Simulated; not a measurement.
# LaP (model cell, started as wurtzite): from the cell to its phonons

The cell of LaP (model cell, started as wurtzite) is at rest. What are its phonons? After the zone centre comes a 3×3×2 q mesh on a 9×9×6 k mesh.

Program: an electronic-structure code. Level of theory: DFT PBE, scalar-relativistic, plane waves, PAW. Results are calculated unless marked as measured.

The structure was built from a prototype and need not be the compound's stable phase.

## 1. The structure

It takes space group P6_3/mmc (No. 194, hexagonal). The conventional cell has a = 5.079 Å, b = 5.079 Å, c = 6.016 Å, α = 90.00°, β = 90.00°, γ = 120.00°. La has 5 P at 2.93 to 3.01 Å nearest. P has 5 La at 2.93 to 3.01 Å nearest. Farther neighbours are not listed.

## 2. Zone-centre response

The cell comes from relaxations at this level that are not shown. The zone centre comes first: it holds the modes that light can see, as far as symmetry allows. No field response is asked.

input.yaml reads:

```yaml
crystal:
  lattice:
    - [5.0788400602, 0.0, 0.0]
    - [-2.5394200301, 4.3984045139, 0.0]
    - [0.0, 0.0, 6.0161844536]
  atoms:
    - { symbol: La, position: [0.3333333333, 0.6666666667, -0.06249424] }
    - { symbol: La, position: [0.6666666667, 0.3333333333, 0.43750576] }
    - { symbol: P, position: [0.3333333333, 0.6666666667, 0.43749424] }
    - { symbol: P, position: [0.6666666667, 0.3333333333, 0.93749424] }
kpoints:
  mp_grid: { grid: [9, 9, 6] }
hamiltonian:
  xc: pbe
scf:
  occupations: { method: gaussian, width: 0.01 }
output:
  eigenvalues: true
phonons:
  method: dfpt
```

The run is started by

```bash
$ dft run input.yaml --threads 4 --pin off --max-ram 7168MiB --backend cpu --events-out ev --progress --plain --runs-dir out
```

Numbers of over 12 decimals in the logs are rounded to 6 here.

What it wrote:

```text
Warning: the atoms were moved onto the symmetric positions of the space group found under crystal.symmetry.tolerance 1.0e-5 (fractional; no operation is sought that the atoms, as they stand in a round, miss by more than twice it, and no atom is moved by as much as it), and the run uses the moved positions. Before a round's move an operation carried an atom to 6.93e-5 Å from where it should land, the largest such dist [...]
zone centre: on kpoints.mp_grid the ground state, and the responses unless they are solved on pairs of k-points, stand on 100 of the mesh's 486 k-points, reduced under 4 symmetry operations, with k and −k counted as one. Each operation leaves every solved displacement unchanged or reverses it
Engine: dft, aarch64-unknown-linux-gnu
Pseudopotentials: kind: paw
Pseudopotential: La, paw, valence charge 11, recommended cutoff 420 eV (normal), La.paw
Pseudopotential: P, paw, valence charge 5, recommended cutoff 420 eV (normal), P.paw
Functional definition: PBE
  parameter kappa = 0.804
  parameter beta = 0.066725
  exchange = pbe_x(kappa = kappa, mu = beta*pi^2/3)
  correlation = pbe_c(beta = beta)
Crystal: 4 atoms, lattice volume = 134.394 Å³
Basis set: ecut = 420 eV, 2631 PW (Γ), exchange–correlation on 72×72×96 points (8 copies of the dense FFT grid, shifted against one another)
Bands: 20, of which v1, the nominal top of the filled ones, is band 16 counted from 1 (15 counted from 0)
Symmetry: 24 space group operations
k-points: 100 of 486 (irreducible under 4 space group operations, time reversal used)
Non-local potential: La, projectors of the file, l = 0: 3, l = 1: 2, l = 2: 2, l = 3: 3
Non-local potential: P, projectors of the file, l = 0: 2, l = 1: 2, l = 2: 2
PAW form: soft (Blöchl's): semilocal exchange-correlation on the pseudo side does not see the compensation charge
PAW one-centre angular grid: La, 590 points (default); XC on 64 Gauss nodes
PAW one-centre angular grid: P, 110 points (default); XC on 64 Gauss nodes
Initial density: superposition of atomic densities (neutral atoms: chi_scale 0, normalization atom), corrected by the library's trained network
Initial wavefunctions: pseudopotential atomic-orbital guess
Functional: x = pbe(κ = 0.804, μ = 0.219515), c = pbe(β = 0.066725)
SCF iter   1: F=—  HF=-14017.045858 eV  |F-HF|=—  |Δ(HF+E_count)|=         —  Δρ=1.58e-3  dr2=1.76e-3  ethr=1.77e-3  ⟨swp⟩=8.2  Hψ=11842  notcnv=0
preconditioner: auto → Resta (q_TF=auto, 2.148 Å⁻¹)  ε∞=3.6  [insulator: Δε(μ)=0.246 eV  Ē_g=10.481 eV  σ=0.010 eV  W_gap=1.00  n_scr=22 (ndim 8)  ℏωp=16.9 eV  f_vac=0.045  D(μ)=0.00/eV (n_scr^D=0)  ε∞_Penn≈3.6]
SCF iter   2: F=—  HF=-14017.046298 eV  |F-HF|=—  |Δ(HF+E_count)|=   4.40e-4  Δρ=8.55e-4  dr2=4.89e-4  ethr=5.50e-6  ⟨swp⟩=5.7  Hψ=6004  notcnv=0
SCF iter   3: F=—  HF=-14017.047551 eV  |F-HF|=—  |Δ(HF+E_count)|=   1.25e-3  Δρ=2.23e-4  dr2=5.79e-5  ethr=1.53e-6  ⟨swp⟩=2.9  Hψ=3413  notcnv=0
SCF iter   4: F=—  HF=-14017.047710 eV  |F-HF|=—  |Δ(HF+E_count)|=   1.58e-4  Δρ=6.40e-5  dr2=4.12e-6  ethr=1.81e-7  ⟨swp⟩=3.0  Hψ=4237  notcnv=0
SCF iter   5: F=—  HF=-14017.047729 eV  |F-HF|=—  |Δ(HF+E_count)|=   1.97e-5  Δρ=1.41e-5  dr2=3.81e-7  ethr=1.29e-8  ⟨swp⟩=2.5  Hψ=3369  notcnv=0
SCF iter   6: F=—  HF=-14017.047731 eV  |F-HF|=—  |Δ(HF+E_count)|=   1.78e-6  Δρ=4.67e-6  dr2=6.11e-8  ethr=1.19e-9  ⟨swp⟩=3.0  Hψ=3793  notcnv=0
SCF iter   7: F=—  HF=-14017.047731 eV  |F-HF|=—  |Δ(HF+E_count)|=   9.13e-8  Δρ=1.50e-6  dr2=4.61e-9  ethr=1.91e-10  ⟨swp⟩=2.1  Hψ=2826  notcnv=0
SCF iter   8: F=—  HF=-14017.047731 eV  |F-HF|=—  |Δ(HF+E_count)|=   1.97e-9  Δρ=2.43e-7  dr2=6.43e-11  ethr=1.44e-11  ⟨swp⟩=2.4  Hψ=3288  notcnv=0
SCF iter   9: F=-14017.047731 eV  HF=-14017.047731 eV  |F-HF|=7.28e-12  |Δ(HF+E_count)|=  5.46e-11  Δρ=4.52e-8  dr2=3.52e-12  ethr=1.00e-12  ⟨swp⟩=9.8  Hψ=12750  notcnv=0
SCF 1 converged in 9 iterations: F = -14017.047731 eV  dr2 = 3.52e-12
  greatest PAW one-centre occupation: 0.972 electrons in one spin orbital (limit 2), on the La atom at site 1 (counted from 0), in its partial waves of l = 0
DFPT response loops at Γ: preconditioner auto → Resta (q_TF=auto, 2.148 Å⁻¹)  ε∞=15.8 (no band partly filled); β = 1.00, the filter's whole step (`scf.mixing.beta` (0.50) is not read by the response loops at its default; to damp them type it under 1.00, their step now; it binds the ground state too); Broyden in place of MSR1
SCF converged after 9 iterations
Free energy (F): -14017.047731 eV
Harris-Foulkes:  -14017.047731 eV  (|F-HF|=7.28e-12)
Internal energy: -14017.047731 eV  (E = F + TS)
E sigma→0 (E₀):  -14017.047731 eV
Fermi energy:    6.925945 eV
--- Per-component energies (eV) ---
  E_band       = -151.597273
  E_kinetic    = 521.591993
  E_local      = -1107.088426  (includes V_loc(G=0)·N_el)
  E_nonlocal   = 259.742189
  E_hartree    = 366.412672
  E_xc         = -401.087510
  E_vxc        = -415.605626  (∫ρ·V_xc dr)
  E_paw        = -11972.132454  (= ΣΔE_a)
  E_vpaw       = -143.062765  (= ΣTr[D̂ρ^β])
  E_aug_tail   = 0.000006  (compensation charges beyond the density's cutoff)
  E_ewald      = -1684.486202
  E_smearing   = -0.000000  (= −TS)
  E_closure    = -0.000000  (closes the sum)
  Σ components = -14017.047731   (vs F -14017.047731, Δ=0.00e0)
--- Band table (eV; the first three rows and the last of 100) ---
  k-point 0: bands = [... 12 lower, 5.3143, 5.3143, 6.0569, 6.8053, 8.0899, 8.0899, 8.4408, 9.1692]
  k-point 1: bands = [... 12 lower, 5.2563, 5.2563, 5.6948, 6.1830, 8.3046, 8.3046, 8.5099, 9.1854]
  k-point 2: bands = [... 12 lower, 5.0675, 5.1349, 5.1349, 5.2631, 8.6950, 8.7555, 8.7555, 9.1366]
  k-point 99: bands = [... 12 lower, 5.3507, 5.3507, 5.7253, 5.7253, 8.6972, 8.6972, 9.0321, 9.0321]
--- Phonons (Γ-DFPT): 4 representative perturbations + reference, on 100 of 486 k-points (Σ response iterations 12) ---
  k mesh reduced under 4 symmetry operations, with k and −k counted as one. Each operation leaves every solved displacement unchanged or reverses it
  ASR residual: 3.974e-5 → 0.000e0 eV/Å²; symmetrization residual: 1.574e-6 eV/Å²
  ASR residual per site (eV/Å²): 3.97e-5 3.97e-5 3.57e-5 3.57e-5
  Γ frequencies (cm⁻¹): 0.00 0.00 0.00 87.36 87.36 121.77 142.73 195.39 210.23 210.23 215.76 215.76
  non-analytic LO–TO correction: not included (Born effective charges unavailable; polar crystals: no LO–TO splitting at Γ)
```

The job ended after 40 s (4 threads of Arm Neoverse V1, shared host; peak memory 1.5 GiB).

The column dr2 measures how far the density is from self-consistency, as an energy; F and HF (Harris–Foulkes) agree once it is small.

Numbers from this step:

```yaml
gap_on_the_k_mesh: 0.2415 eV
volume_per_atom: 33.60 Å³
sum_rule_residual_before_enforcement: 3.97e-5 eV/Å²
point_group: 6/mmm
highest_optical_mode_at_the_zone_centre_no_lo_to_term: 215.8 cm⁻¹
lowest_optical_zone_centre_mode: 87.36 cm⁻¹
```

Without the LO-TO term. Patterns of degenerate modes are one choice out of their space. The modes at Γ (shares of kinetic energy by element, %):

```tsv
mode	frequency (cm⁻¹)	symmetry	La %	P %
1	0.0	acoustic	82	18
2	0.0	acoustic	82	18
3	0.0	acoustic	82	18
4	87.4	E2g	85	15
5	87.4	E2g	85	15
6	121.8	B1g	95	5
7	142.7	A2u	18	82
8	195.4	B1g	5	95
9	210.2	E2g	15	85
10	210.2	E2g	15	85
11	215.8	E1u	18	82
12	215.8	E1u	18	82
```

Displacements in mode 4 (87.4 cm⁻¹), the largest set to 1:
```
La1  0.00  1.00  0.00
La2  0.00 -1.00  0.00
P3   0.00 -0.88  0.00
P4   0.00  0.88  0.00
```

Displacements in mode 7 (142.7 cm⁻¹), the largest set to 1:
```
La1  0.00  0.00 -0.22
La2  0.00  0.00 -0.22
P3   0.00  0.00  1.00
P4   0.00  0.00  1.00
```

Before it was imposed, the acoustic sum rule was missed by 4.0e-5 eV/Å². Small misses are needed for a sound result but don't prove that mesh and cutoff are converged. The lowest optical mode is real, 87.4 cm⁻¹.

(Part 1 of 2 ends here.)

[Logs are printed without paths, hosts, clocks, repeated set-up lines and the standing remarks that a program may print on its own settings, such as how far it seeks lower states.]

[Hosts, paths, dates, database ids (printed as entryN), source tags and the programs' standing remarks are cut or masked in the printed files.]
